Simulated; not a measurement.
# Br and Li on Al(100), bridge start, 2x2 cell: work function, bands and core levels, part 3 of 4

Wanted: core-level shifts and unfolded surface bands for Br and Li on Al(100), bridge start, 2x2 cell.

DFT, PBE, plane-wave PAW, default files, scalar-relativistic.

So far, work function, upper face (eV): step 2 (the clean face) 4.27; step 3 (relaxing the atoms) 3.76.

**4. Bands by layer**

This is the main run. States are solved along the surface zone's path and weighed by where they lie along the normal, since photoemission sees the top layers. The cell holds 4 small cells, so the bands are unfolded.

input.yaml

```yaml
crystal:
  lattice:
    - [5.713422792, 0.0, 0.0]
    - [0.0, 5.713422792, 0.0]
    - [0.0, 0.0, 25.13]
  atoms:
    - { symbol: Br, position: [-0.0992372897, 0.0, 0.7379704699] }
    - { symbol: Li, position: [0.8375795361, 0.5, 0.7203009417] }
    - { symbol: Al, position: [-0.0169587945, 0.0, 0.6339295249] }
    - { symbol: Al, position: [0.4768793589, 0.0, 0.6218796815] }
    - { symbol: Al, position: [0.0088123473, 0.5, 0.6177804642] }
    - { symbol: Al, position: [0.5065852948, 0.5, 0.6225767564] }
    - { symbol: Al, position: [0.2503190718, 0.2490722543, 0.5393840186] }
    - { symbol: Al, position: [0.7496561747, 0.2481036453, 0.5409866961] }
    - { symbol: Al, position: [0.2503190718, 0.7509277457, 0.5393840186] }
    - { symbol: Al, position: [0.7496561747, 0.7518963547, 0.5409866961] }
    - { symbol: Al, position: [0.0, 0.0, 0.459212097] }
    - { symbol: Al, position: [0.5, 0.0, 0.459212097] }
    - { symbol: Al, position: [0.0, 0.5, 0.459212097] }
    - { symbol: Al, position: [0.5, 0.5, 0.459212097] }
    - { symbol: Al, position: [0.25, 0.25, 0.378830084] }
    - { symbol: Al, position: [0.75, 0.25, 0.378830084] }
    - { symbol: Al, position: [0.25, 0.75, 0.378830084] }
    - { symbol: Al, position: [0.75, 0.75, 0.378830084] }
    - { symbol: Al, position: [0.0, 0.0, 0.29844807] }
    - { symbol: Al, position: [0.5, 0.0, 0.29844807] }
    - { symbol: Al, position: [0.0, 0.5, 0.29844807] }
    - { symbol: Al, position: [0.5, 0.5, 0.29844807] }
kpoints:
  mp_grid: { grid: [8, 8, 1] }
scf:
  occupations: { method: fermi_dirac, width: 0.05 }
  n_extra_bands: 25
hamiltonian:
  xc: pbe
  pseudopotentials: { kind: paw }
output:
  forces: true
  write_potential: true
  volumetric_format: []
  efg: { contact_densities: true }
  dos:
    projected:
      site_lists:
        adsorbate: [0, 1]
        layer_1: [2, 3, 4, 5]
        layer_2: [6, 7, 8, 9]
        layer_3: [10, 11, 12, 13]
        other_layers: [14, 15, 16, 17, 18, 19, 20, 21]
    de: 0.05
    e_range: [-30, 12]
    method: { smearing: { sigma: 0.15, scheme: gaussian } }
  eigenstates:
    kpoints:
      - [0.0, 0.0, 0.0]
      - [-0.07142857, -0.07142857, 0.0]
      - [-0.14285714, -0.14285714, 0.0]
      - [-0.21428571, -0.21428571, 0.0]
      - [-0.28571429, -0.28571429, 0.0]
      - [-0.35714286, -0.35714286, 0.0]
      # [... 24 more points ...]
      - [0.0, -0.2, 0.0]
      - [0.0, -0.1, 0.0]
    e_range: [-8.0, 4.0]
    unfold:
      supercell_matrix: [[2, 0, 0], [0, 2, 0], [0, 0, 1]]
      layers:
        axis: 3
        edges: [0.139276, 0.420214, 0.420314, 0.58168, 0.58178, 0.897141]
efield:
  axis: 3
  dipole_correction: true
```

Started as:

```
$ dft run input.yaml --threads 4 --pin off --max-ram 12288MiB --backend cpu --events-out ev --progress --plain --runs-dir out
```

Numbers of over 12 decimals in the logs are rounded to 6 here.

The program printed:

```text
[...]
Crystal: 22 atoms, lattice volume = 820.324 Å³
Basis set: ecut = 420 eV, 16119 PW (Γ), exchange–correlation on 80×80×360 points (8 copies of the dense FFT grid, shifted against one another)
Bands: 60, of which v1, the nominal top of the filled ones, is band 35 counted from 1 (34 counted from 0)
Symmetry: 2 space group operations
[...]
k-points: 25 of 64 (time reversal used)
[...]
SCF iter   1: F=—  HF=-13736.489035 eV  |F-HF|=—  |Δ(HF+E_count)|=         —  Δρ=1.42e-3  dr2=6.39e-1  ethr=1.77e-3  p=0.081 e·Å  D=1.78e-2 V/Å  ΔV_dip=-0.45 eV  dr2_dipole=3.66e-1  V_vac-E_F(+/−)=3.66/4.11 eV  ⟨swp⟩=8.0  Hψ=8758  notcnv=0  defer=161
[...]
SCF iter   7: F=-13736.476364 eV  HF=-13736.476364 eV  |F-HF|=1.43e-8  |Δ(HF+E_count)|=   2.53e-7  Δρ=1.18e-6  dr2=2.44e-8  ethr=1.43e-10  p=0.106 e·Å  D=2.35e-2 V/Å  ΔV_dip=-0.59 eV  dr2_dipole=4.26e-10  V_vac-E_F(+/−)=3.72/4.31 eV  ⟨swp⟩=36.5  Hψ=17399  notcnv=0
SCF 1 converged in 7 iterations: F = -13736.476364 eV  dr2 = 2.44e-8
[...]
efield: sawtooth ramp at fractional position 0.9682 (kept from the solve that this one continues, or follows in the run), width 0.1000; the density the first Hamiltonian is built on has a dipole p = 0.106 e·Å; the dipole correction subtracts the counter field D = 2.35e-2 V/Å, which shifts the + side's vacuum level by -0.59 eV against the − side's; the planar-averaged density in the ramp window peaks in size at 7.4e-6 e/Å³
[...]
SCF converged after 7 iterations
Free energy (F): -13736.476364 eV
[...]
Internal energy: -13736.393155 eV  (E = F + TS)
E sigma→0 (E₀):  -13736.434760 eV
Entropy (-TS):   -0.083209 eV (-3.782 meV/atom)
Fermi energy:    1.314626 eV
Dipole field:    D = 0.023483 V/Å  (p = 0.106459 e·Å, saw-weighted, corrected)
Work function:   Φ+ = 3.7152 eV   Φ− = 4.3052 eV
[...]
--- Forces (eV/Å), atoms counted from 1 ---
  atom   1  Br     0.00713450     0.00000000     0.03633638
  atom   2  Li    -0.00125006     0.00000000     0.00393302
  atom   3  Al    -0.00551670     0.00000000    -0.00996529
  atom   4  Al     0.00864578     0.00000000    -0.05750362
  atom   5  Al    -0.00994842     0.00000000    -0.07045897
  atom   6  Al     0.00961823     0.00000000    -0.03532763
  atom   7  Al    -0.00399992    -0.05083533     0.08000376
  atom   8  Al     0.00267371    -0.01478303     0.08971176
  atom   9  Al    -0.00399992     0.05083533     0.08000376
  atom  10  Al     0.00267371     0.01478303     0.08971176
  atom  11  Al    -0.00842971     0.00000000     0.05087605
  atom  12  Al     0.03200249     0.00000000    -0.03399153
  atom  13  Al    -0.04802632     0.00000000     0.00726224
  atom  14  Al     0.03439727     0.00000000     0.07087451
  atom  15  Al    -0.00515511     0.00093466     0.04859229
  atom  16  Al    -0.00052670    -0.00460355     0.05377271
  atom  17  Al    -0.00515511    -0.00093466     0.04859229
  atom  18  Al    -0.00052670     0.00460355     0.05377271
  atom  19  Al     0.00093156     0.00000000    -0.08631393
  atom  20  Al    -0.00540170     0.00000000    -0.12551701
  atom  21  Al     0.00307053     0.00000000    -0.13985526
  atom  22  Al    -0.00322986     0.00000000    -0.15456073
  max |Σ_I F_I| component: 5.08e-5 eV/Å
--- PAW observables at the nuclei: V_zz in 10²¹ V/m², potentials from the cell's mean, atoms counted from 1 ---
  atom   1  Br V_zz =   -16.586076   η = 0.3304   by run symmetry: allowed
            electrostatic potential = -4901.400454 V   contact ρ = 293242.505934 e/Å³
  atom   2  Li V_zz =    +0.107585   η = 0.3591   by run symmetry: allowed
            electrostatic potential = -160.877012 V   contact ρ = 94.282848 e/Å³
  atom   3  Al V_zz =    +1.412802   η = 0.2977   by run symmetry: allowed
            electrostatic potential = -1221.146945 V   contact ρ = 10089.419737 e/Å³
  atom   4  Al V_zz =    +0.892179   η = 0.5450   by run symmetry: allowed
            electrostatic potential = -1221.845776 V   contact ρ = 10089.659805 e/Å³
  atom   5  Al V_zz =    -0.882344   η = 0.5653   by run symmetry: allowed
            electrostatic potential = -1222.122522 V   contact ρ = 10088.437309 e/Å³
  atom   6  Al V_zz =    +0.432808   η = 0.3097   by run symmetry: allowed
            electrostatic potential = -1221.785355 V   contact ρ = 10089.454122 e/Å³
  atom   7  Al V_zz =    +0.494920   η = 0.2011   by run symmetry: allowed
            electrostatic potential = -1221.757835 V   contact ρ = 10087.027142 e/Å³
  atom   8  Al V_zz =    +0.473753   η = 0.8734   by run symmetry: allowed
            electrostatic potential = -1221.701447 V   contact ρ = 10086.987392 e/Å³
  atom   9  Al V_zz =    +0.494920   η = 0.2011   by run symmetry: allowed
            electrostatic potential = -1221.757835 V   contact ρ = 10087.027142 e/Å³
  atom  10  Al V_zz =    +0.473753   η = 0.8734   by run symmetry: allowed
            electrostatic potential = -1221.701447 V   contact ρ = 10086.987392 e/Å³
  atom  11  Al V_zz =    +0.350024   η = 0.0586   by run symmetry: allowed
            electrostatic potential = -1221.816854 V   contact ρ = 10087.131515 e/Å³
  atom  12  Al V_zz =    +0.213074   η = 0.1196   by run symmetry: allowed
            electrostatic potential = -1221.873626 V   contact ρ = 10087.259214 e/Å³
  atom  13  Al V_zz =    +0.110332   η = 0.1149   by run symmetry: allowed
            electrostatic potential = -1221.869688 V   contact ρ = 10087.198229 e/Å³
  atom  14  Al V_zz =    +0.063693   η = 0.3154   by run symmetry: allowed
            electrostatic potential = -1221.851747 V   contact ρ = 10086.939416 e/Å³
  atom  15  Al V_zz =    -0.198507   η = 0.1420   by run symmetry: allowed
            electrostatic potential = -1221.787541 V   contact ρ = 10086.777382 e/Å³
  atom  16  Al V_zz =    -0.158255   η = 0.0848   by run symmetry: allowed
            electrostatic potential = -1221.781168 V   contact ρ = 10086.789475 e/Å³
  atom  17  Al V_zz =    -0.198507   η = 0.1420   by run symmetry: allowed
            electrostatic potential = -1221.787541 V   contact ρ = 10086.777382 e/Å³
  atom  18  Al V_zz =    -0.158255   η = 0.0848   by run symmetry: allowed
            electrostatic potential = -1221.781168 V   contact ρ = 10086.789475 e/Å³
  atom  19  Al V_zz =    +1.014023   η = 0.0045   by run symmetry: allowed
            electrostatic potential = -1221.788664 V   contact ρ = 10089.726120 e/Å³
  atom  20  Al V_zz =    +1.090375   η = 0.0309   by run symmetry: allowed
            electrostatic potential = -1221.772573 V   contact ρ = 10089.742051 e/Å³
  atom  21  Al V_zz =    +1.049454   η = 0.0248   by run symmetry: allowed
            electrostatic potential = -1221.780518 V   contact ρ = 10089.662776 e/Å³
  atom  22  Al V_zz =    +0.932363   η = 0.0064   by run symmetry: allowed
            electrostatic potential = -1221.804573 V   contact ρ = 10089.657799 e/Å³
--- Band table (eV; the first three rows and the last of 25) ---
  k-point 0: bands = [... 31 lower, 0.0341, 0.1023, 0.8090, 0.9709, 0.9779, 1.1479, 1.2460, 1.4139, ... 21 higher]
  k-point 1: bands = [... 31 lower, 0.4437, 0.4956, 0.6299, 0.7233, 0.7806, 1.3626, 1.5023, 1.8313, ... 21 higher]
  k-point 2: bands = [... 31 lower, -0.1947, -0.0043, 1.2955, 1.3681, 1.6017, 1.6337, 1.8202, 1.8923, ... 21 higher]
  k-point 24: bands = [... 31 lower, 1.2945, 1.6203, 1.6540, 1.7011, 1.7378, 1.7652, 2.2298, 2.2450, ... 21 higher]
```

Elapsed: 2.2 min, on 4 threads of Arm Neoverse V1, shared host; peak memory 2.5 GiB.

Reading the cycles: dr2 is the Hartree energy of the density residual (eV), the measure of convergence; HF is the Harris–Foulkes estimate of the energy, which meets the free energy F at convergence.

This step gave:

| Quantity | Value |
| --- | --- |
| free energy | -13736.4764 eV |
| energy at zero smearing | -13736.4348 eV |
| smearing term TS | 0.08321 eV |
| Fermi energy | 1.315 eV |
| share of occupied states in no projected shell | 0.0137 of the occupied states in the window |
| DOS at the Fermi level | 9.886 states/eV/cell |
| work function, upper face | 3.715 eV |
| work function, lower face | 4.305 eV |

A(k,E), total over k along the path and E. Zero: Fermi level.

Ten even steps from '_' (0.03 eV⁻¹) to '@' (4.23 eV⁻¹), each cell a mean:
```
====++==::..--++::##==--::..::..==....--..::..::______..::**##++==##==
--======..--==::++======........::====::..::....::::::::::--++==**::--
::--==++**==..--++--::::..::::::::--..::--..::__::::::::::..##%%++::::
++++##**==::::++--++++..__________----::::__....::::::....--==++::**++
%%**++==..==++--==::..::........::::--::__..__==......::--::::**++##%%
--**==::++++++==::::____..........__::..__::::..------::::..__::%%==--
====++++**======--__________________::::--::..__::::::::____..==%%++==
@@@@**----++--==::____________________::::::--::....______..----::**@@
++**==++==--==....::__________________==::--::::________..==--..::@@++
%%++==++::----..__..::..__________..::::--::::::......--==::....++::%%
++--==::++....::..____..::::..::::....__----::..======--..__..++..++++
++**==--....____::..______......______..==--....::::......::++..==--++
----::--..::..____..::....______......::..::::++......::--++::--++**--
..----::::..::....................::......==++--::::--++++::--++**::..
....::::--..::............................::--..++++++--::--**==--....
____----......::..__..................__..::--==::::::::==++====..____
______....::__..::________....__________::....==::::--++======________
______::::__::____::..______________..::____::--++++==--++==__________
________::::..::____::::..______..::::____....::----++++::____________
________..........____..::::::::::..____....__::====::..______________
__________::::__....__________________..::__::::______________________
__________....::__..::______________::..__::....______________________
```
Columns: k along the path (Å⁻¹) from 0 to 3.75; rows upwards: E (eV) from -7.7 to 3.39.

A(k,E), top over k along the path and E. Zero: Fermi level.

Ten even steps from '_' (0.01 eV⁻¹) to '@' (1.05 eV⁻¹), each cell a mean:
```
==++++==::::==**--@@++--::::::::::::--**..--::::__..__..--==##**==##==
--======::==**--**==++**--::::::--####--::--....::::----::--==++##----
----++==**++::--++::::::==++****++--::--==..--..::::::::::::==####::--
##**##**++::::++::==--....::::....::----::....::----::::::----==::####
@@##++==..==++..::....----::::::--------..::..++::::::------::::++%%@@
--**::::++++--::....__....::--::..........::--..----------::....##==--
==--++****::----..__________..________::--::::..------::..__..====++==
@@##**::::==::::::____________________..::::--::::..........==--..++@@
--==::------::__..::..______________..--::--::--__..____::==--..::**--
------==::..::..__..::..________..::::..--::::::....::--++--..::**..--
==::==..--....::..__..::::::::::::::..__::----..==++++==::..::**::====
::--::....::....::..____..........__..::----::::----::..::--**::--::::
::----++::--::..::::--::::......::::::--::--==##--======++%%====++--::
====++======++==------------------------==++####**++**%%%%++==##++====
--======++--==----------::::::::--------::--++--##%%##++==++**==--==--
....::------::--::::::--::::::::::::::::::--::==--------==++--::......
__..__....--....--........::::..........--::..==::----++--......______
________::..--__..--..______________..--..__--..====--::....__________
________..::..::__..::::..______..::::..__::............______________
__________....::::____..::--::--::..____..::__......__________________
____________::__::::__________________..::__::________________________
______________::__::::______________::::__::__________________________
```
Columns: k along the path (Å⁻¹) from 0 to 3.75; rows upwards: E (eV) from -7.7 to 3.39.

A(k,E), middle over k along the path and E. Zero: Fermi level.

Values in eV⁻¹, 12 rows by 16 columns, each cell a mean:
```
0.62 0.60 0.34 0.54 0.78 0.40 0.07 0.34 0.32 0.24 0.20 0.15 0.24 0.72 0.73 0.66
0.48 0.88 0.53 0.60 0.70 0.22 0.10 0.23 0.36 0.27 0.19 0.31 0.28 0.56 0.92 0.44
0.93 0.65 0.62 0.70 0.51 0.20 0.16 0.21 0.41 0.21 0.30 0.28 0.33 0.37 0.88 0.95
0.82 0.80 0.81 0.69 0.18 0.05 0.07 0.07 0.35 0.32 0.23 0.36 0.27 0.15 0.83 0.85
1.31 0.84 0.75 0.49 0.17 0.05 0.03 0.04 0.28 0.44 0.36 0.11 0.13 0.40 0.36 1.39
1.06 0.74 0.55 0.22 0.14 0.20 0.16 0.19 0.20 0.43 0.28 0.40 0.47 0.27 0.49 0.96
0.96 0.56 0.22 0.12 0.18 0.09 0.11 0.10 0.15 0.42 0.34 0.26 0.21 0.48 0.52 1.01
0.33 0.31 0.21 0.14 0.12 0.17 0.16 0.17 0.14 0.28 0.46 0.47 0.56 0.46 0.83 0.33
0.09 0.38 0.21 0.18 0.10 0.12 0.14 0.13 0.10 0.20 0.57 0.38 0.43 0.78 0.62 0.06
0.03 0.31 0.26 0.16 0.20 0.07 0.06 0.06 0.17 0.16 0.48 0.69 0.84 0.77 0.10 0.03
0.02 0.12 0.36 0.24 0.11 0.23 0.24 0.24 0.14 0.22 0.32 0.98 0.66 0.11 0.03 0.02
0.01 0.02 0.33 0.25 0.24 0.06 0.05 0.05 0.21 0.21 0.43 0.11 0.06 0.03 0.02 0.01
```
Columns: k along the path (Å⁻¹) from 0 to 3.75; rows upwards: E (eV) from -7.7 to 3.39.

A(k,E), bottom over k along the path and E. Zero: Fermi level.

Values in eV⁻¹, 12 rows by 16 columns, each cell a mean:
```
0.77 0.73 0.39 0.62 0.79 0.44 0.21 0.40 0.43 0.34 0.31 0.24 0.38 0.85 0.87 0.81
0.60 0.99 0.63 0.64 0.71 0.25 0.20 0.28 0.41 0.36 0.27 0.50 0.46 0.61 1.06 0.55
1.12 0.72 0.75 0.67 0.45 0.28 0.25 0.29 0.46 0.25 0.44 0.42 0.46 0.48 0.83 1.16
0.92 0.88 0.85 0.70 0.15 0.07 0.10 0.09 0.32 0.39 0.33 0.50 0.38 0.19 0.82 0.95
1.14 0.77 0.74 0.47 0.24 0.06 0.04 0.05 0.29 0.52 0.48 0.14 0.16 0.52 0.40 1.18
1.00 0.71 0.46 0.29 0.21 0.30 0.24 0.28 0.28 0.50 0.34 0.52 0.62 0.34 0.50 0.95
0.74 0.45 0.25 0.16 0.28 0.15 0.18 0.16 0.24 0.46 0.40 0.33 0.24 0.49 0.57 0.78
0.24 0.31 0.23 0.17 0.16 0.27 0.27 0.28 0.20 0.25 0.53 0.48 0.57 0.50 0.76 0.23
0.07 0.35 0.22 0.23 0.12 0.15 0.18 0.16 0.12 0.24 0.54 0.39 0.49 0.78 0.44 0.05
0.02 0.24 0.28 0.18 0.27 0.09 0.07 0.08 0.23 0.19 0.42 0.81 0.79 0.53 0.07 0.02
0.01 0.08 0.34 0.25 0.14 0.31 0.32 0.32 0.18 0.22 0.33 0.66 0.44 0.08 0.02 0.01
0.01 0.02 0.26 0.28 0.24 0.07 0.06 0.06 0.21 0.24 0.36 0.08 0.05 0.02 0.01 0.01
```
Columns: k along the path (Å⁻¹) from 0 to 3.75; rows upwards: E (eV) from -7.7 to 3.39.

Peaks of A(k,E) at the labelled points: for each region the eleven nearest the zero at most, each over 6 % of that point's highest, less those above the energy where the solved bands run out; weight and spread sum the levels within three half widths or 0.3 eV, so near peaks share levels. Peaks of the spectral function, the first 40 of 107 rows:

| point | weight on | E (eV) | A (1/eV) | weight near the peak | rms spread of levels (eV) |
| --- | --- | --- | --- | --- | --- |
| M | total | -2.58 | 3.534 | 2.009 | 0.036 |
| M | total | -1.68 | 4.038 | 4.064 | 0.236 |
| M | total | -1.26 | 4.06 | 3.877 | 0.221 |
| M | total | -0.36 | 5.002 | 3.982 | 0.161 |
| M | total | 1.38 | 4.645 | 4.028 | 0.202 |
| M | total | 2.56 | 1.906 | 0.978 | 0.088 |
| M | total | 3.38 | 2.829 | 2.969 | 0.169 |
| M | top | -4.72 | 0.167 | 0.07 | 0 |
| M | top | -3.7 | 0.49 | 0.649 | 0.34 |
| M | top | -3.2 | 0.514 | 0.511 | 0.241 |
| M | top | -2.58 | 0.262 | 0.105 | 0.13 |
| M | top | -1.7 | 0.704 | 0.536 | 0.219 |
| M | top | -0.34 | 1.296 | 1.003 | 0.154 |
| M | top | 1.38 | 1.366 | 1.218 | 0.215 |
| M | top | 2.56 | 0.538 | 0.314 | 0.138 |
| M | middle | -2.58 | 1.953 | 1.153 | 0.015 |
| M | middle | -1.66 | 1.598 | 1.878 | 0.223 |
| M | middle | -1.24 | 2.147 | 1.847 | 0.216 |
| M | middle | -0.36 | 1.829 | 1.405 | 0.157 |
| M | middle | 1.38 | 1.44 | 1.26 | 0.197 |
| M | middle | 2.56 | 0.53 | 0.239 | 0.033 |
| M | middle | 3.36 | 1.093 | 1.119 | 0.172 |
| M | bottom | -2.58 | 1.317 | 0.751 | 0.019 |
| M | bottom | -1.68 | 1.743 | 1.647 | 0.223 |
| M | bottom | -1.26 | 1.561 | 1.599 | 0.217 |
| M | bottom | -0.36 | 1.878 | 1.571 | 0.168 |
| M | bottom | 1.4 | 1.848 | 1.549 | 0.195 |
| M | bottom | 2.56 | 0.837 | 0.424 | 0.033 |
| Γ | total | -6.54 | 1.565 | 0.975 | 0.028 |
| Γ | total | -5.42 | 0.224 | 0.056 | 0.033 |
| Γ | total | -4.72 | 0.868 | 0.477 | 0 |
| Γ | total | -3.96 | 0.914 | 0.918 | 0.25 |
| Γ | total | -3.46 | 0.93 | 1.039 | 0.293 |
| Γ | total | -2.22 | 0.856 | 0.953 | 0.201 |
| Γ | total | -1.92 | 1.032 | 0.949 | 0.198 |
| Γ | total | 0.14 | 0.299 | 0.155 | 0.297 |
| Γ | total | 0.82 | 1.32 | 0.81 | 0.073 |
| Γ | total | 2.2 | 1.418 | 0.971 | 0.153 |
| Γ | total | 3.36 | 1.445 | 0.906 | 0.115 |
| Γ | top | -6.54 | 0.452 | 0.279 | 0.029 |

(Continued in part 4 of 4.)

[Logs are printed without paths, hosts, clocks, repeated set-up lines and the standing remarks that a program may print on its own settings, such as how far it seeks lower states.]

[Hosts, paths, dates, database ids (printed as entryN), source tags and the programs' standing remarks are cut or masked in the printed files.]

[Maps of the electrostatic potential energy from the program leave out the sawtooth potential of an applied field or a dipole correction, so their vacuum need not be flat; work functions include it.]
